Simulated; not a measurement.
# Random rock-salt alloy of NbC and TiC (64 atoms): cost and accuracy of settings

Aim: see how far forces, energy and pressure of random rock-salt alloy of NbC and TiC (64 atoms) move when the settings change, and what each change costs. A setting counts as converged where the r.m.s. difference of forces stays under 1 % of the r.m.s. force.

Method: Kohn-Sham DFT, PBE, PAW (set soft_2), plane waves.

This is a report of a sequence of runs, with most program output left out.

### 1. The structure

The cell holds 64 atoms: 24 Ti, 32 C and 8 Nb. Its edges and angles: a = 8.727 Å, b = 8.727 Å, c = 8.727 Å, α = 90.0°, β = 90.0°, γ = 90.0°. It derives from NbC (rock-salt) and TiC, repeated 2×2×2. Rock-salt NbC, 2 x 2 x 2 conventional cells, 24 of 32 Nb sites given to Ti at random (x = 0.750), lattice by Vegard's rule (a = 4.364 Å); not relaxed, displaced by a Gaussian of 0.02 Å.

Before any run, some limits are plain. The host structure and its lattice constant were typed by rule, without a check against the phase diagram.

### 2. Plane-wave single point

This run is the reference for what follows, at a cutoff of 420 eV.

The input, input.yaml:

```yaml
crystal:
  lattice:
    - [8.727, 0.0, 0.0]
    - [0.0, 8.727, 0.0]
    - [0.0, 0.0, 8.727]
  atoms:
    - { symbol: Ti, position: [0.00202, 0.99924, 0.00137] }
    - { symbol: C, position: [0.25233, 0.00287, 0.99899] }
    - { symbol: Nb, position: [0.99947, 0.25154, 0.25091] }
    - { symbol: C, position: [0.2525, 0.25116, 0.25305] }
    - { symbol: Ti, position: [0.24842, 0.00365, 0.24896] }
    - { symbol: C, position: [0.0027, 0.0028, 0.24672] }
    - { symbol: Ti, position: [0.24728, 0.25415, 0.99801] }
    - { symbol: C, position: [0.00019, 0.25351, 0.99861] }
[... 52 atom lines left out ...]
    - { symbol: Ti, position: [0.75099, 0.49882, 0.75095] }
    - { symbol: C, position: [0.50069, 0.50038, 0.74898] }
    - { symbol: Ti, position: [0.74997, 0.75804, 0.49974] }
    - { symbol: C, position: [0.50022, 0.74923, 0.50384] }
kpoints:
  mp_grid: { grid: [2, 2, 2] }
hamiltonian:
  xc: pbe
scf:
  occupations: { method: fermi_dirac, width: 0.05 }
output:
  forces: true
  stress: true
  populations: true
  dos:
    method: { smearing: { sigma: 0.1 } }
    de: 0.1
    projected: { site_lists: { C: [C], Nb: [Nb], Ti: [Ti] } }
  eigenvalues: true
  write_density: true
  write_potential: true
  volumetric_format: npy
```

Launch:

```sh
$ dft run input.yaml --threads 4 --pin off --max-ram 8192MiB --backend cpu --events-out ev --progress --plain --runs-dir out
```

Run time: 89 s. Hardware: 4 threads of Arm Neoverse V2, shared host; peak memory 4.7 GiB; 5.8 min of CPU time.

Numbers from this run:

```
free energy                             : -104489.9903 eV
free energy per atom                    : -1632.6561 eV/atom
SCF cycles                              : 8
pressure                                : 2.705 GPa
r.m.s. force component                  : 0.3827 eV/Å
longest force                           : 1.195 eV/Å
Fermi energy                            : 16.37 eV
levels partly filled by over 2 per cent : 46
spilling of the projection              : 0.002985
```

The r.m.s. force component of 0.38 eV/Å and the pressure of 2.7 GPa set the scale for the differences below.

### 3. Support functions medium

The cell is solved in localised support functions. The level medium gives here a grid of 48×48×48 points and a radius of 3.45 Å.

This step: Kohn-Sham DFT, PBE, PAW (set soft_2), localised support functions (medium).

input.yaml, the sections that differ from step 2:

```yaml
scf:
  occupations: { method: fermi_dirac, width: 0.05 }
  eigensolver: { kind: { support_functions: { accuracy: medium } } }
  max_iter: 150
output:
  forces: true
  stress: true
  eigenvalues: true
# crystal, kpoints, hamiltonian: as in step 2
```

Elapsed: 4.6 min, on 4 threads; peak memory 2.4 GiB; 17 min of CPU time.

The program notes that the band table was not solved further than the SCF left it and it switched symmetry off.

Keys that differ from the reference: support_functions.accuracy = "medium" and scf.max_iter = 150.

Forces differ from the reference by 0.35 meV/Å r.m.s., 0.092 % of their size, well within a tolerance of 1 %; the energy by -2.4 meV/atom and the pressure by -0.054 GPa. It took 4.6 min and 10 cycles; the reference's time can't be set against it, since the two runs asked for unlike analyses.

### 4. Functional BLYP

BLYP pairs Becke exchange with LYP correlation, a common choice for molecules and liquids; it tends to underbind solids.

This step: Kohn-Sham DFT, BLYP, PAW (set soft_2), plane waves.

input.yaml, the sections that differ from step 3:

```yaml
hamiltonian:
  xc: blyp
scf:
  occupations: { method: fermi_dirac, width: 0.05 }
output:
  forces: true
  stress: true
  populations: intrinsic
  dos:
    method: { smearing: { sigma: 0.15 } }
    de: 0.1
    projected: { site_lists: { C: [C], Nb: [Nb], Ti: [Ti] } }
  eigenvalues: true
# crystal, kpoints: as in step 3
```

Elapsed: 88 s, on 4 threads; peak memory 4.7 GiB; 5.8 min of CPU time.

Forces differ from the reference by 24 meV/Å r.m.s., 6.4 % of their size; the pressure by +8.7 GPa.

### 5. Dispersion D3(BJ)+ATM

Semilocal functionals miss long-range dispersion, so a term for it is added. Such a term doesn't depend on the density, so the levels stay.

This step: Kohn-Sham DFT, PBE+D3(BJ) with three-body term, PAW (set soft_2), plane waves.

Changes to input.yaml since step 4:

```diff
@@ -10,3 +10,4 @@
 hamiltonian:
-  xc: blyp
+  xc: pbe
+  dispersion: d3bjatm
 scf:
@@ -16,3 +17,3 @@
   stress: true
-  populations: intrinsic
+  populations: true
   dos:
```

It took 85 s on 4 threads; peak memory 4.7 GiB.

Forces differ from the reference by 1.1 meV/Å r.m.s., 0.29 % of their size; the pressure by -5.9 GPa.

### 6. Cutoff 250 eV

A lower cutoff means fewer plane waves; the question is what that does to the forces. It goes from 420 to 250 eV.

This step: Kohn-Sham DFT, PBE, PAW (set soft_2), plane waves.

input.yaml, the sections that differ from step 5:

```yaml
hamiltonian:
  xc: pbe
output:
  forces: true
  stress: true
  populations: intrinsic
  dos:
    method: { smearing: { sigma: 0.08 } }
    de: 0.1
    projected: { site_lists: { C: [C], Nb: [Nb], Ti: [Ti] } }
  eigenvalues: true
basis:
  ecutwfc: "250 eV"
# crystal, kpoints, scf: as in step 5
```

Wall time 47 s (4 threads); peak memory 2.6 GiB.

The program notes that the cutoff lies under the one recommended for these potentials.

Forces differ from the reference by 80 meV/Å r.m.s., 21 % of their size, far over a tolerance of 1 %; the energy by +711 meV/atom and the pressure by -3.2 GPa. The setting is coarser than the default on purpose.

### 7. Cost against change

Differences are against the plane-wave reference (Kohn-Sham DFT, PBE, PAW (set soft_2), plane waves), whose r.m.s. force component is 0.383 eV/Å. Energies are set beside the reference only for runs with its functional, potentials and electron count. The program adds a Pulay correction for the finite basis to its stress, so pressure follows the cutoff otherwise than in a code without one. Times are for 4 threads of Arm Neoverse V2, shared host. The reference's time includes the DOS and grids, which some other runs skip.

```tsv
run	Δ force, r.m.s. (meV/Å)	share of r.m.s. force (%)	Δ energy (meV/atom)	Δ pressure (GPa)	cycles	time	host memory (GiB)
reference	-	-	-	-	8	89 s	4.7
support functions medium	0.353	0.0922	-2.40	-0.0539	10	4.6 min	2.4
functional BLYP	24.4	6.37	-	8.72	9	88 s	4.7
dispersion D3(BJ)+ATM	1.11	0.291	-	-5.88	8	85 s	4.7
cutoff 250 eV	79.6	20.8	711	-3.20	9	47 s	2.6
```

### 8. The reference in detail

With the settings judged, the reference run is read for its physics.

Length of the force by element:

```tsv
element	coordination	atoms	mean length of the force (eV/Å)	spread	least	most
C	all	32	0.601	0.248	0.112	1.19
Nb	all	8	0.63	0.279	0.267	1.04
Ti	all	24	0.615	0.268	0.0924	1.08
```

Löwdin charges by element (they lack the spilled electrons, 0.024 e an atom on average):

```tsv
element	coordination	atoms	mean charge (e)	spread	least	most
C	all	32	-0.750	0.0284	-0.803	-0.699
Nb	all	8	0.657	0.0056	0.650	0.669
Ti	all	24	0.846	0.0031	0.838	0.851
```

Charge against the make-up of the first shell:

```tsv
Ti neighbours of C	atoms	mean charge (e)
3	4	-0.702
4	12	-0.734
5	12	-0.767
6	4	-0.8
```

Density of states as counts of states in windows of 1 eV (from the Fermi level), total and the larger projections:

```tsv
from (eV)	to (eV)	total	Ti d	C p	Nb d	C s
-14	-13	0.3	0.0	0.0	0.0	0.1
-13	-12	5.1	0.0	0.1	0.0	2.0
-12	-11	18.5	1.4	0.4	2.3	9.9
-11	-10	37.0	5.4	0.6	2.6	24.5
-10	-9	3.1	0.3	0.0	0.0	2.6
-9	-8	0.0	0.0	0.0	0.0	0.0
-8	-7	0.2	0.0	0.1	0.0	0.0
-7	-6	8.3	1.5	3.7	1.6	0.3
-6	-5	26.6	4.6	13.4	4.9	0.7
-5	-4	41.6	7.4	23.5	7.3	0.7
-4	-3	62.2	21.5	31.1	7.3	0.7
-3	-2	43.7	17.8	21.6	2.8	0.5
-2	-1	10.1	3.3	5.5	1.1	0.0
-1	0	7.5	3.4	2.6	1.3	0.0
0	1	35.5	20.3	8.3	5.7	0.5
1	2	53.6	39.1	6.1	7.0	0.6
```

The stored curve holds about 264 of the 520 electrons; the rest, give or take the few that broadening carries across the Fermi level, lie in deeper levels below its range.

The levels nearest the highest filled one (over half full), pooled over k-points and spins:

```tsv
level less the highest filled one (eV)	occupation
-0.0318	1.31
-0.0216	1.21
-0.0194	1.19
-0.0183	1.18
-0.0167	1.17
0	1.00
0.0035	0.966
0.0175	0.828
0.0178	0.825
0.0207	0.798
0.0329	0.684
0.0427	0.599
```

Valence density in the ac plane at fractional y = 0.244, with atoms of Nb and C and Ti within 0.2 Å of it. It is the smooth field of the valence electrons, not physical close to the nuclei.

Ten even steps from '0' (0.21 × 1e0 e/Å³) to '9' (9.56 × 1e0 e/Å³), each cell a mean:
```
110027840001110024531001
000002210000000002210000
000000000000000000000000
100000000001100000000000
520001100013420001100014
951001110025441011110028
840001110024531001110016
210000000002210000000001
000000000000000000000000
000001100000000000100000
100013420001100014620001
110025441001110028951001
110024541001110026840001
000002310000000001210000
000000000000000000000000
100000000000100000000001
420001100014520001100013
441001110028961001110025
531001110016840001110024
210000000002210000000002
000000000000000000000000
000000100000000001100000
100014520001100013420001
110028950001110025441001
```
Columns run along a (8.7 Å), rows up along c (8.7 Å). Atoms in or near the plane, at fractional coordinates: Nb at (0.00, 0.25), C at (0.25, 0.25), Ti at (0.25, 0.00), C at (0.00, 0.00), Ti at (0.00, 0.75), C at (0.25, 0.75), Nb at (0.25, 0.50), C at (0.00, 0.50), Ti at (0.50, 0.25), C at (0.75, 0.25), Nb at (0.75, 0.00), C at (0.50, 0.00), Nb at (0.50, 0.75), C at (0.74, 0.75) and more.

Electrostatic potential energy in the ac plane at fractional y = 0.244, with atoms of Nb and C and Ti within 0.2 Å of it. With pseudopotentials it is smooth inside the atoms' cores, unlike the true potential.

Ten even steps from '0' (-62 eV) to '9' (15 eV), each cell a mean:
```
269865557983269840016983
799986679998799974358998
999998899999899998889999
789999899986679999899987
568996479852137985489975
557972048730016871059865
557984269840026973269965
679998799974358998799986
899999999998889999999999
999986679999899987789999
479862137996579975568996
048830015872059865557972
269840016983269865557983
799974358998799986679998
899998789999999999899999
579999899987789999999986
137996479975568985479852
016872048865557971058830
026984269965557983269840
358998899986678998799974
889999999998899999899998
899987789999899986678999
579975568995479852137996
049865557971048830015872
```
Columns run along a (8.7 Å; values clipped at the 3rd and 97th percentile), rows up along c (8.7 Å). Atoms in or near the plane, at fractional coordinates: Nb at (0.00, 0.25), C at (0.25, 0.25), Ti at (0.25, 0.00), C at (0.00, 0.00), Ti at (0.00, 0.75), C at (0.25, 0.75), Nb at (0.25, 0.50), C at (0.00, 0.50), Ti at (0.50, 0.25), C at (0.75, 0.25), Nb at (0.75, 0.00), C at (0.50, 0.00), Nb at (0.50, 0.75), C at (0.74, 0.75) and more.

Mean Löwdin charges: C -0.75, Nb +0.66, Ti +0.85 e. The charge on C changes by -0.033 e for each Ti neighbour that takes the place of another kind, on average. Within 0.4 eV of the Fermi level the largest share is Ti d (51 % of the projected weight).

### 9. Local order

These statistics describe the geometry on which the runs were made.

Density 5.69 g/cm³, 10.39 Å³ an atom.

g(r), total and by pair (bins of 0.2 Å):

```tsv
r (Å)	total	C-C	C-Ti	C-Nb	Ti-Ti	Ti-Nb	Nb-Nb
2.10	3.98	0.00	8.20	7.25	0.00	0.00	0.00
2.30	1.23	0.00	2.23	3.13	0.00	0.00	0.00
2.50	0.00	0.00	0.00	0.00	0.00	0.00	0.00
2.70	0.00	0.00	0.00	0.00	0.00	0.00	0.00
2.90	0.00	0.00	0.00	0.00	0.00	0.00	0.00
3.10	5.21	10.43	0.00	0.00	10.36	10.74	9.48
3.30	0.00	0.00	0.00	0.00	0.00	0.00	0.00
3.50	0.00	0.00	0.00	0.00	0.00	0.00	0.00
3.70	1.88	0.00	3.77	3.72	0.00	0.00	0.00
3.90	0.44	0.00	0.87	0.92	0.00	0.00	0.00
4.10	0.00	0.00	0.00	0.00	0.00	0.00	0.00
4.30	1.21	2.37	0.00	0.00	2.32	2.96	0.86
4.50	0.09	0.24	0.00	0.00	0.09	0.21	0.00
4.70	0.02	0.00	0.05	0.00	0.00	0.00	0.00
4.90	4.15	0.00	8.29	8.31	0.00	0.00	0.00
5.10	0.00	0.00	0.00	0.00	0.00	0.00	0.00
5.30	3.39	6.70	0.00	0.00	6.73	7.20	5.79
5.50	0.08	0.23	0.00	0.00	0.09	0.14	0.00
5.70	0.00	0.00	0.00	0.00	0.00	0.00	0.00
5.90	0.00	0.00	0.00	0.00	0.00	0.00	0.00
6.10	1.13	2.22	0.00	0.00	2.46	1.78	4.12
6.30	0.17	0.39	0.00	0.00	0.33	0.25	0.21
6.50	2.84	0.00	5.64	5.75	0.00	0.00	0.00
6.70	0.06	0.00	0.13	0.05	0.00	0.00	0.00
6.90	2.08	4.17	0.00	0.00	4.13	4.28	3.83
7.10	0.19	0.00	0.42	0.26	0.00	0.00	0.00
7.30	1.70	0.00	3.37	3.52	0.00	0.00	0.00
7.50	0.55	1.07	0.00	0.00	1.11	1.16	1.16
```

Bonds by pair of elements; cutoffs follow the first minimum of g(r), held within bounds set by covalent radii, and pairs that aren't listed don't count as bonded:

```tsv
pair A-B	cutoff (Å)	bonds	mean length (Å)	spread (Å)	shortest (Å)	B about A	A about B
C-Ti	2.76	144	2.18	0.026	2.11	4.5	6
C-Nb	2.81	48	2.19	0.023	2.13	1.5	6
```

How many atoms have how many bonded neighbours:

```tsv
element	mean	6
C	6	32
Nb	6	8
Ti	6	24
```

Counting bonds as in the table, all C atoms have 6, all Nb atoms have 6 and all Ti atoms have 6 bonded neighbours.

The surroundings of C44, which bears the longest force, nearest first, numbered as they follow in the input and with coordinates relative to it.

```tsv
atom	x	y	z	distance (Å)	bonds	Löwdin charge (e)	Fx	Fy	Fz (eV/Å)
C44	0.00	0.00	0.00	0.00	6	-0.73	1.10	-0.07	-0.47
Nb43	-2.15	-0.01	-0.01	2.15	6	0.67	0.03	-0.32	0.45
Ti61	0.06	2.16	0.00	2.16	6	0.85	-0.09	0.76	-0.48
Nb39	0.06	-0.02	2.17	2.17	6	0.66	-0.36	-0.26	0.05
Ti47	0.04	-0.04	-2.18	2.18	6	0.84	0.19	0.46	-0.06
Ti45	0.06	-2.19	-0.02	2.19	6	0.85	-0.08	-0.47	0.35
Ti11	2.23	0.02	0.01	2.23	6	0.84	0.15	-0.76	-0.52
C62	-2.13	2.17	-0.01	3.04	6	-0.73	-0.07	0.19	0.57
C58	0.04	2.17	-2.15	3.06	6	-0.76	0.45	-0.12	-0.48
C40	-2.14	-0.06	2.19	3.06	6	-0.73	-0.25	0.52	0.07
C48	-2.14	0.01	-2.20	3.07	6	-0.70	0.42	-0.82	-0.21
C46	-2.13	-2.22	0.01	3.07	6	-0.77	-0.13	-0.02	-0.24
C42	0.04	-2.17	-2.19	3.08	6	-0.80	0.06	-0.17	-0.16
```

The column of bonds counts only the pairs C-Ti within 2.76 Å, C-Nb within 2.81 Å; other neighbours, such as metal atoms beside each other in a compound, aren't counted, and periodic images can show an atom twice.

### 10. Outcome

- free energy per atom: -1632.6561 eV/atom
- density: 5.687 g/cm³
- pressure: 2.705 GPa
- r.m.s. force component: 0.3827 eV/Å
- wall time of the 5 DFT runs: 9.7 min

What this shows: No finished run tests a higher cutoff or a denser k-mesh on its own, so convergence there is open, and in a cell without a clear gap sampling can be the largest error. Of the numerical variants, support functions medium (0.092 %) stays within 1 % of the reference; cutoff 250 eV (21 %) lies over 1 %. Among the changes of functional, dispersion, potentials or spin set against this reference, functional BLYP moves the forces most, by 24 meV/Å r.m.s. (6.4 %). At 64 atoms the run with support functions medium takes roughly 3.1 times the time of plane waves (whose run also made extra analyses, so the like-for-like ratio is larger), in 10 SCF cycles against 8. Differences between support functions and plane waves include what basis error the plane-wave run still has.

46 levels are partly filled, by over 2 % (on the run's k-points): no clear gap opens at this level. Counting bonds as in the table, all C atoms have 6, all Nb atoms have 6 and all Ti atoms have 6 bonded neighbours.

What to keep in mind: The geometry was built by rule, was displaced at random and isn't relaxed at this level: its force components are 0.38 eV/Å r.m.s. The pressure of 2.7 GPa belongs to a cell and atoms that aren't relaxed at this level.

[Logs are printed without paths, hosts, clocks, repeated set-up lines and the standing remarks that a program may print on its own settings, such as how far it seeks lower states.]

[Hosts, paths, dates, database ids (printed as entryN), source tags and the programs' standing remarks are cut or masked in the printed files.]
